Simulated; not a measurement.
**V(100) / 2 layers LiH / V(100): current against voltage**

How does V(100) / 2 layers LiH / V(100) conduct as the bias rises, and where does the voltage fall?

Program: an electronic-structure code. Level of theory: plane-wave DFT, PBE+D3(BJ), PAW files; relaxation of a short slab with its lowest layers held; PAW set soft_1, in the first sound run; inputs show where later runs differ. Results are calculated unless marked as measured.

## 1. Set-up

The cell holds 12 atoms: 8 V, 2 H and 2 Li. Cell: a = 3.026 Å, b = 3.026 Å, c = 29.746 Å, α = 90.0°, β = 90.0°, γ = 90.0°. It derives from LiH and V. Vacuum lies along c.

## 2. Relaxation of a short slab

The distances at the junction aren't known in advance. A short slab of four layers a side finds them cheaply; its lowest layers are held. D3(BJ) dispersion is added in case the barrier binds weakly; it also acts between the metal's atoms, where it tends to overbind.

input.yaml reads:

```yaml
crystal:
  lattice:
    - [3.026, 0.0, 0.0]
    - [0.0, 3.026, 0.0]
    - [0.0, 0.0, 29.7463950299]
  atoms:
    - { symbol: V, position: [0.5, 0.5, 0.201705114] }
    - { symbol: V, position: [0.0, 0.0, 0.2525684202] }
    - { symbol: V, position: [0.5, 0.5, 0.3034317265] }
    - { symbol: V, position: [0.0, 0.0, 0.3542950327] }
    - { symbol: H, position: [0.0, 0.0, 0.4168335835] }
    - { symbol: Li, position: [0.5, 0.5, 0.4168335835] }
    - { symbol: H, position: [0.5, 0.5, 0.4823138595] }
    - { symbol: Li, position: [0.0, 0.0, 0.4823138595] }
    - { symbol: V, position: [0.5, 0.5, 0.5448524103] }
    - { symbol: V, position: [0.0, 0.0, 0.5957157165] }
    - { symbol: V, position: [0.5, 0.5, 0.6465790228] }
    - { symbol: V, position: [0.0, 0.0, 0.697442329] }
kpoints:
  mp_grid: { grid: [8, 8, 1] }
hamiltonian:
  xc: pbe
  dispersion: d3bj
  pseudopotentials: { kind: paw, paw: { folder: soft_1 } }
scf:
  occupations: { method: fermi_dirac, width: 0.1 }
relax:
  f_tol: 0.03
  max_steps: 80
  constraints: [{ sites: [0, 1] }]
output:
  write_potential: true
  write_density: true
  volumetric_format: npy
```

Command:

```bash
$ dft run input.yaml --threads 4 --pin off --max-ram 15360MiB --backend cpu --events-out ev --progress --plain --runs-dir out
```

Numbers of over 12 decimals in the logs are rounded to 6 here.

The log of the run:

```text
Warning: crystal.symmetry: narrowed to the stabiliser of the relax constraints — unitary ops 16 → 8; lowered at sites 0, 1, 10, 11 (the operations that carried what is held of a site onto what its image site leaves free; the constrained walk keeps no symmetry that its constraints do not admit)
Engine: dft, aarch64-unknown-linux-gnu
Pseudopotentials: kind: paw
Pseudopotential: V, paw, valence charge 13, recommended cutoff 420 eV (normal), soft_1/V.paw
Pseudopotential: H, paw, valence charge 1, recommended cutoff 420 eV (normal), soft_1/H.paw
Pseudopotential: Li, paw, valence charge 3, recommended cutoff 420 eV (normal), soft_1/Li.paw
Functional definition: PBE
  parameter kappa = 0.804
  parameter beta = 0.066725
  exchange = pbe_x(kappa = kappa, mu = beta*pi^2/3)
  correlation = pbe_c(beta = beta)
Crystal: 12 atoms, lattice volume = 272.378 Å³
Basis set: ecut = 420 eV, 5243 PW (Γ), exchange–correlation on 48×48×400 points (8 copies of the dense FFT grid, shifted against one another)
Bands: 68, of which v1, the nominal top of the filled ones, is band 56 counted from 1 (55 counted from 0)
Symmetry: 8 space group operations
k-points: 15 of 64
Non-local potential: V, projectors of the file, l = 0: 3, l = 1: 2, l = 2: 3, l = 3: 1
Non-local potential: H, projectors of the file, l = 0: 2, l = 1: 1
Non-local potential: Li, projectors of the file, l = 0: 3, l = 1: 2, l = 2: 1
PAW form: soft (Blöchl's): semilocal exchange-correlation on the pseudo side does not see the compensation charge
PAW one-centre angular grid: V, 590 points (default); XC on 64 Gauss nodes
PAW one-centre angular grid: H, 110 points (default); XC on 64 Gauss nodes
PAW one-centre angular grid: Li, 110 points (default); XC on 96 Gauss nodes
Initial density: superposition of atomic densities (neutral atoms: chi_scale 0, normalization atom)
Initial wavefunctions: pseudopotential atomic-orbital guess
Functional: x = pbe(κ = 0.804, μ = 0.219515), c = pbe(β = 0.066725)
SCF iter   1: F=—  HF=-23751.448665 eV  |F-HF|=—  |Δ(HF+E_count)|=         —  Δρ=9.77e-2  dr2=1.76e2  ethr=3.10e-3  ⟨swp⟩=8.5  Hψ=4403  notcnv=0
preconditioner: auto → LDOS  [metal: Δε(μ)=0.039 eV  Ē_g=3.527 eV  σ=0.100 eV  W_gap=0.10  n_scr=66 (ndim 8)  ℏωp=14.9 eV  f_vac=0.380  D(μ)=12.35/eV (n_scr^D=102)  β→1.0]
SCF iter   2: F=—  HF=-23792.506442 eV  |F-HF|=—  |Δ(HF+E_count)|=    4.11e1  Δρ=3.42e-1  dr2=3.18e3  ethr=3.10e-3  ⟨swp⟩=13.9  Hψ=10203  notcnv=0  defer=1  recentre
SCF iter   3: F=—  HF=-23745.710983 eV  |F-HF|=—  |Δ(HF+E_count)|=    4.68e1  Δρ=7.23e-2  dr2=1.02e2  ethr=3.10e-3  ⟨swp⟩=10.4  Hψ=5646  notcnv=0  defer=9
SCF iter   4: F=—  HF=-23743.586059 eV  |F-HF|=—  |Δ(HF+E_count)|=    2.12e0  Δρ=2.80e-2  dr2=9.58e0  ethr=3.10e-3  ⟨swp⟩=10.1  Hψ=3565  notcnv=0  defer=15
SCF iter   5: F=—  HF=-23742.390647 eV  |F-HF|=—  |Δ(HF+E_count)|=    1.20e0  Δρ=2.51e-2  dr2=9.61e0  ethr=3.10e-3  ⟨swp⟩=3.5  Hψ=1894  notcnv=0  defer=1
SCF iter   6: F=—  HF=-23741.989725 eV  |F-HF|=—  |Δ(HF+E_count)|=   4.01e-1  Δρ=7.56e-3  dr2=5.86e-1  ethr=3.10e-3  ⟨swp⟩=3.5  Hψ=1443  notcnv=0  defer=3
SCF iter   7: F=—  HF=-23742.107426 eV  |F-HF|=—  |Δ(HF+E_count)|=   1.18e-1  Δρ=4.82e-3  dr2=6.84e-1  ethr=5.23e-4  ⟨swp⟩=4.9  Hψ=1794  notcnv=0  defer=5
SCF iter   8: F=—  HF=-23741.953534 eV  |F-HF|=—  |Δ(HF+E_count)|=   1.54e-1  Δρ=4.03e-3  dr2=2.31e-1  ethr=5.23e-4  ⟨swp⟩=2.9  Hψ=1543  notcnv=0
SCF iter   9: F=—  HF=-23741.944258 eV  |F-HF|=—  |Δ(HF+E_count)|=   9.28e-3  Δρ=1.61e-3  dr2=2.97e-2  ethr=2.06e-4  ⟨swp⟩=1.1  Hψ=1068  notcnv=0
SCF iter  10: F=—  HF=-23741.940387 eV  |F-HF|=—  |Δ(HF+E_count)|=   3.87e-3  Δρ=1.32e-3  dr2=3.96e-2  ethr=2.65e-5  ⟨swp⟩=2.5  Hψ=1350  notcnv=0
SCF iter  11: F=—  HF=-23741.938884 eV  |F-HF|=—  |Δ(HF+E_count)|=   1.50e-3  Δρ=6.05e-4  dr2=1.29e-2  ethr=2.65e-5  ⟨swp⟩=1.3  Hψ=1038  notcnv=0
SCF iter  12: F=—  HF=-23741.938190 eV  |F-HF|=—  |Δ(HF+E_count)|=   6.94e-4  Δρ=1.88e-4  dr2=8.69e-4  ethr=1.16e-5  ⟨swp⟩=1.5  Hψ=1085  notcnv=0
SCF iter  13: F=—  HF=-23741.938171 eV  |F-HF|=—  |Δ(HF+E_count)|=   1.98e-5  Δρ=6.81e-5  dr2=3.45e-5  ethr=7.76e-7  ⟨swp⟩=2.5  Hψ=1394  notcnv=0
SCF iter  14: F=-23741.938163 eV  HF=-23741.938171 eV  |F-HF|=7.51e-6  |Δ(HF+E_count)|=   1.22e-7  Δρ=2.37e-5  dr2=1.07e-5  ethr=2.01e-8  ⟨swp⟩=15.7  Hψ=10573  notcnv=0
SCF 1 converged in 14 iterations: F = -23741.938163 eV  dr2 = 1.07e-5
  greatest PAW one-centre occupation: 1.000 electrons in one spin orbital (limit 2), on the Li atom at site 7 (counted from 0), in its partial waves of l = 0
relax step   1: F+E_penalty+E_count = -23741.93816315 eV  Δ(F+E_penalty+E_count) = +0.000e0 eV  max|allowed force component| = 1.110e0 eV/Å  Δτ_max = 0.0000 Å  (14 SCF iters, dr2 threshold 2.25e-5 eV, accepted)
Initial density: handed on by an earlier stage of this run
Initial wavefunctions: those handed on with the density
SCF iter   1: F=—  HF=-23742.541041 eV  |F-HF|=—  |Δ(HF+E_count)|=         —  Δρ=2.97e-2  dr2=9.74e0  ethr=3.10e-3  ⟨swp⟩=7.1  Hψ=3113  notcnv=0
preconditioner: auto → LDOS  [metal: Δε(μ)=0.018 eV  Ē_g=2.897 eV  σ=0.100 eV  W_gap=0.04  n_scr=66 (ndim 8)  ℏωp=14.9 eV  f_vac=0.399  D(μ)=14.45/eV (n_scr^D=148)  β→1.0]
SCF iter   2: F=—  HF=-23742.324499 eV  |F-HF|=—  |Δ(HF+E_count)|=   2.17e-1  Δρ=2.09e-2  dr2=3.52e0  ethr=3.10e-3  ⟨swp⟩=3.5  Hψ=1565  notcnv=0  defer=1
SCF iter   3: F=—  HF=-23742.199807 eV  |F-HF|=—  |Δ(HF+E_count)|=   1.25e-1  Δρ=3.24e-3  dr2=9.69e-2  ethr=3.10e-3  ⟨swp⟩=2.3  Hψ=1296  notcnv=0
SCF iter   4: F=—  HF=-23742.198260 eV  |F-HF|=—  |Δ(HF+E_count)|=   1.55e-3  Δρ=1.06e-3  dr2=1.01e-2  ethr=8.66e-5  ⟨swp⟩=2.0  Hψ=1403  notcnv=0
SCF iter   5: F=—  HF=-23742.198078 eV  |F-HF|=—  |Δ(HF+E_count)|=   1.81e-4  Δρ=5.16e-4  dr2=1.57e-3  ethr=8.98e-6  ⟨swp⟩=2.0  Hψ=1390  notcnv=0
SCF iter   6: F=—  HF=-23742.198078 eV  |F-HF|=—  |Δ(HF+E_count)|=   5.11e-7  Δρ=2.05e-4  dr2=2.60e-4  ethr=1.40e-6  ⟨swp⟩=2.0  Hψ=1397  notcnv=0
SCF iter   7: F=—  HF=-23742.198087 eV  |F-HF|=—  |Δ(HF+E_count)|=   9.30e-6  Δρ=1.60e-4  dr2=1.19e-4  ethr=2.32e-7  ⟨swp⟩=2.1  Hψ=1331  notcnv=0
SCF iter   8: F=-23742.198072 eV  HF=-23742.198081 eV  |F-HF|=8.77e-6  |Δ(HF+E_count)|=   6.01e-6  Δρ=4.77e-5  dr2=1.16e-5  ethr=6.88e-8  ⟨swp⟩=12.3  Hψ=9169  notcnv=0
SCF 2 converged in 8 iterations: F = -23742.198072 eV  dr2 = 1.16e-5
relax step   2: F+E_penalty+E_count = -23742.19807247 eV  Δ(F+E_penalty+E_count) = -2.599e-1 eV  max|allowed force component| = 4.848e-1 eV/Å  Δτ_max = 0.1971 Å  (8 SCF iters, dr2 threshold 7.70e-5 eV, accepted)
SCF iter   1: F=—  HF=-23742.597345 eV  |F-HF|=—  |Δ(HF+E_count)|=         —  Δρ=3.16e-2  dr2=2.56e1  ethr=3.10e-3  ⟨swp⟩=5.5  Hψ=2741  notcnv=0
preconditioner: auto → LDOS  [metal: Δε(μ)=0.018 eV  Ē_g=2.924 eV  σ=0.100 eV  W_gap=0.04  n_scr=66 (ndim 8)  ℏωp=14.9 eV  f_vac=0.406  D(μ)=15.57/eV (n_scr^D=174)  β→1.0]
SCF iter   2: F=—  HF=-23742.329730 eV  |F-HF|=—  |Δ(HF+E_count)|=   2.68e-1  Δρ=1.36e-2  dr2=1.27e0  ethr=3.10e-3  ⟨swp⟩=2.4  Hψ=1379  notcnv=0
SCF iter   3: F=—  HF=-23742.304515 eV  |F-HF|=—  |Δ(HF+E_count)|=   2.52e-2  Δρ=9.17e-3  dr2=4.96e-1  ethr=1.14e-3  ⟨swp⟩=2.8  Hψ=1387  notcnv=0
SCF iter   4: F=—  HF=-23742.282232 eV  |F-HF|=—  |Δ(HF+E_count)|=   2.23e-2  Δρ=1.79e-3  dr2=2.98e-2  ethr=4.42e-4  ⟨swp⟩=1.9  Hψ=1119  notcnv=0
SCF iter   5: F=—  HF=-23742.281518 eV  |F-HF|=—  |Δ(HF+E_count)|=   7.15e-4  Δρ=7.74e-4  dr2=5.39e-3  ethr=2.66e-5  ⟨swp⟩=2.0  Hψ=1310  notcnv=0
SCF iter   6: F=—  HF=-23742.281346 eV  |F-HF|=—  |Δ(HF+E_count)|=   1.72e-4  Δρ=2.32e-4  dr2=3.38e-4  ethr=4.81e-6  ⟨swp⟩=1.9  Hψ=1242  notcnv=0
SCF iter   7: F=—  HF=-23742.281335 eV  |F-HF|=—  |Δ(HF+E_count)|=   1.02e-5  Δρ=8.61e-5  dr2=3.94e-5  ethr=3.02e-7  ⟨swp⟩=2.1  Hψ=1411  notcnv=0
SCF iter   8: F=-23742.281334 eV  HF=-23742.281343 eV  |F-HF|=8.33e-6  |Δ(HF+E_count)|=   7.24e-6  Δρ=4.61e-5  dr2=1.04e-5  ethr=1.31e-8  ⟨swp⟩=13.3  Hψ=9651  notcnv=0
SCF 3 converged in 8 iterations: F = -23742.281334 eV  dr2 = 1.04e-5
relax step   3: F+E_penalty+E_count = -23742.28133433 eV  Δ(F+E_penalty+E_count) = -8.326e-2 eV  max|allowed force component| = 3.191e-1 eV/Å  Δτ_max = 0.1929 Å  (8 SCF iters, dr2 threshold 1.47e-5 eV, accepted)
[...]
relax step   4: F+E_penalty+E_count = -23742.33022133 eV  Δ(F+E_penalty+E_count) = -4.889e-2 eV  max|allowed force component| = 2.656e-1 eV/Å  Δτ_max = 0.2000 Å  (8 SCF iters, dr2 threshold 1.94e-5 eV, accepted)
[...]
relax step   5: F+E_penalty+E_count = -23742.35959371 eV  Δ(F+E_penalty+E_count) = -2.937e-2 eV  max|allowed force component| = 1.026e-1 eV/Å  Δτ_max = 0.1912 Å  (8 SCF iters, dr2 threshold 3.06e-5 eV, accepted)
[...]
relax step   6: F+E_penalty+E_count = -23742.36261157 eV  Δ(F+E_penalty+E_count) = -3.018e-3 eV  max|allowed force component| = 1.585e-2 eV/Å  Δτ_max = 0.0763 Å  (9 SCF iters, dr2 threshold 1.57e-6 eV, accepted)
iter 1 solved again at ethr=1.68e-10 eV; its pass at ethr=3.10e-3 eV (dr2=1.88e-7 eV) is discarded
SCF iter   1: F=—  HF=-23742.362650 eV  |F-HF|=—  |Δ(HF+E_count)|=         —  Δρ=5.11e-6  dr2=1.87e-7  ethr=1.68e-10  ⟨swp⟩=1.3  Hψ=2494  notcnv=0
preconditioner: auto → LDOS  [metal: Δε(μ)=0.007 eV  Ē_g=2.905 eV  σ=0.100 eV  W_gap=0.02  n_scr=66 (ndim 8)  ℏωp=14.9 eV  f_vac=0.417  D(μ)=15.36/eV (n_scr^D=166)  β→1.0]
SCF iter   2: F=—  HF=-23742.362612 eV  |F-HF|=—  |Δ(HF+E_count)|=   3.83e-5  Δρ=6.27e-6  dr2=1.31e-7  ethr=1.67e-10  ⟨swp⟩=2.2  Hψ=1870  notcnv=0
SCF iter   3: F=-23742.362612 eV  HF=-23742.362612 eV  |F-HF|=1.11e-8  |Δ(HF+E_count)|=   2.50e-9  Δρ=1.96e-6  dr2=1.88e-8  ethr=8.93e-11  ⟨swp⟩=10.2  Hψ=6608  notcnv=0
SCF 7 converged in 3 iterations: F = -23742.362612 eV  dr2 = 1.88e-8
relax step   7: F+E_penalty+E_count = -23742.36261171 eV  Δ(F+E_penalty+E_count) = -1.458e-7 eV  max|allowed force component| = 1.584e-2 eV/Å  Δτ_max = 0.0000 Å  (3 SCF iters, accepted)
NSCF: frozen V_eff on 15 k-points
the band table was solved once a step of the walk had ended and its energy, with any forces and stress, was formed, with the checks that follow a solve (4435 applications of the Hamiltonian). They found nothing against the state; the energy, forces and stress were not computed again (output.eigenvalues in the input reference)
WARN: The output density's exchange-correlation potential varies sharply where the density is thin. Do not read a vacuum level from v_tot or v_xc, or from such a field of the output density. On a cell that repeats whose density bears no net charge and no dipole along the vacuum's axis use v_es (v_loc + v_h of the components); under efield.dipole_correction with no amplitude use v_es + v_field, which holds any externa [...]
SCF converged after 3 iterations
Free energy (F): -23742.362612 eV
Harris-Foulkes:  -23742.362612 eV  (|F-HF|=1.11e-8)
Internal energy: -23741.856377 eV  (E = F + TS)
E sigma→0 (E₀):  -23742.109494 eV
Entropy (-TS):   -0.506235 eV (-42.186 meV/atom)
Fermi energy:    5.248774 eV
--- Per-component energies (eV) ---
  E_band       = -2514.486234
  E_kinetic    = 2419.449253
  E_local      = -127237.417990  (includes V_loc(G=0)·N_el)
  E_nonlocal   = 618.064487
  E_hartree    = 62311.687912
  E_xc         = -952.089031
  E_vxc        = -1205.032455  (∫ρ·V_xc dr)
  E_paw        = -9052.686022  (= ΣΔE_a)
  E_vpaw       = -1732.944250  (= ΣTr[D̂ρ^β])
  E_aug_tail   = 0.006728  (compensation charges beyond the density's cutoff)
  E_ewald      = 48155.922654
  E_disp       = -4.794370  (pairwise vdW)
  E_smearing   = -0.506235  (= −TS)
  E_closure    = -0.000000  (closes the sum)
  Σ components = -23742.362612   (vs F -23742.362612, Δ=0.00e0)
--- Forces (eV/Å), atoms counted from 1 ---
  atom   1  V      0.00000000     0.00000000     0.93284998
  atom   2  V     -0.00000000     0.00000000    -0.94585652
  atom   3  V     -0.00000000     0.00000000     0.00794135
  atom   4  V     -0.00000000     0.00000000     0.00270051
  atom   5  H     -0.00000000     0.00000000    -0.00489106
  atom   6  Li     0.00000000     0.00000000    -0.00730425
  atom   7  H     -0.00000000     0.00000000     0.01286972
  atom   8  Li    -0.00000000     0.00000000     0.00326239
  atom   9  V      0.00000000     0.00000000    -0.01583936
  atom  10  V      0.00000000     0.00000000     0.01537635
  atom  11  V     -0.00000000     0.00000000     0.01220111
  atom  12  V      0.00000000     0.00000000    -0.01328678
  max |Σ_I F_I| component: 2.35e-5 eV/Å
--- Band table (eV; the first three rows and the last of 15) ---
  k-point 0: bands = [... 52 lower, 5.3950, 5.4249, 5.4249, 5.5904, 5.5904, 5.6453, 5.6453, 5.6568, ... 8 higher]
  k-point 1: bands = [... 52 lower, 5.1429, 5.2075, 5.2921, 5.3991, 5.6625, 5.6697, 5.6931, 5.7359, ... 8 higher]
  k-point 2: bands = [... 52 lower, 4.7348, 4.7519, 5.1475, 5.2561, 5.4157, 5.5480, 5.5882, 5.7415, ... 8 higher]
  k-point 14: bands = [... 52 lower, 4.3835, 4.3835, 4.5006, 4.5006, 5.6418, 5.6418, 6.2496, 6.2496, ... 8 higher]
--- Relaxed structure (7 steps of the walk, 7 accepted, 0 SCFs on fresh bases) ---
  F+E_penalty+E_count = -23742.36261171 eV   max|allowed force component| = 1.584e-2 eV/Å
  atoms:
    - { symbol: V, position: [0.5, 0.5, 0.201705] }
    - { symbol: V, position: [0.0, 0.0, 0.2525684202] }
    - { symbol: V, position: [0.5, 0.5, 0.301706] }
    - { symbol: V, position: [0, 0.0, 0.345510] }
    - { symbol: H, position: [0, 0.0, 0.408192] }
    - { symbol: Li, position: [0.5, 0.5, 0.408335] }
    - { symbol: H, position: [0.5, 0.5, 0.470063] }
    - { symbol: Li, position: [0, 0.0, 0.469931] }
    - { symbol: V, position: [0.5, 0.5, 0.532694] }
    - { symbol: V, position: [0, 0.0, 0.576135] }
    - { symbol: V, position: [0.5, 0.5, 0.626893] }
    - { symbol: V, position: [0, 0.0, 0.670661] }
```

Elapsed: 69 s, on 4 threads of Arm Neoverse V1, shared host; peak memory 0.8 GiB; 4.5 min of CPU time.

This run has no spin polarisation, although V can carry a moment.

Step by step:

```csv
step,energy less that of the first step (eV),largest force component (eV/Å)
1,0.0000,1.1102
2,-0.2599,0.4848
3,-0.3432,0.3191
4,-0.3921,0.2656
5,-0.4214,0.1026
6,-0.4244,0.0159
7,-0.4244,0.0158
```

The atoms that moved most (Å):

```csv
atom,dx,dy,dz,length
V12,0.000,0.000,-0.797,0.797
V11,0.000,0.000,-0.586,0.586
V10,0.000,0.000,-0.582,0.582
Li8,0.000,0.000,-0.368,0.368
H7,0.000,0.000,-0.364,0.364
V9,0.000,0.000,-0.362,0.362
V4,0.000,0.000,-0.261,0.261
H5,0.000,0.000,-0.257,0.257
```

This step gave:

```
free energy             : -23742.3626 eV
energy at zero smearing : -23742.1095 eV
Fermi energy            : 5.249 eV
```

The largest force component on a free atom ends at 0.016 eV/Å, under the tolerance of 0.03, after 7 steps.

(Part 1 of 2 ends here.)

[Logs are printed without paths, hosts, clocks, repeated set-up lines and the standing remarks that a program may print on its own settings, such as how far it seeks lower states.]

[Hosts, paths, dates, database ids (printed as entryN), source tags and the programs' standing remarks are cut or masked in the printed files.]
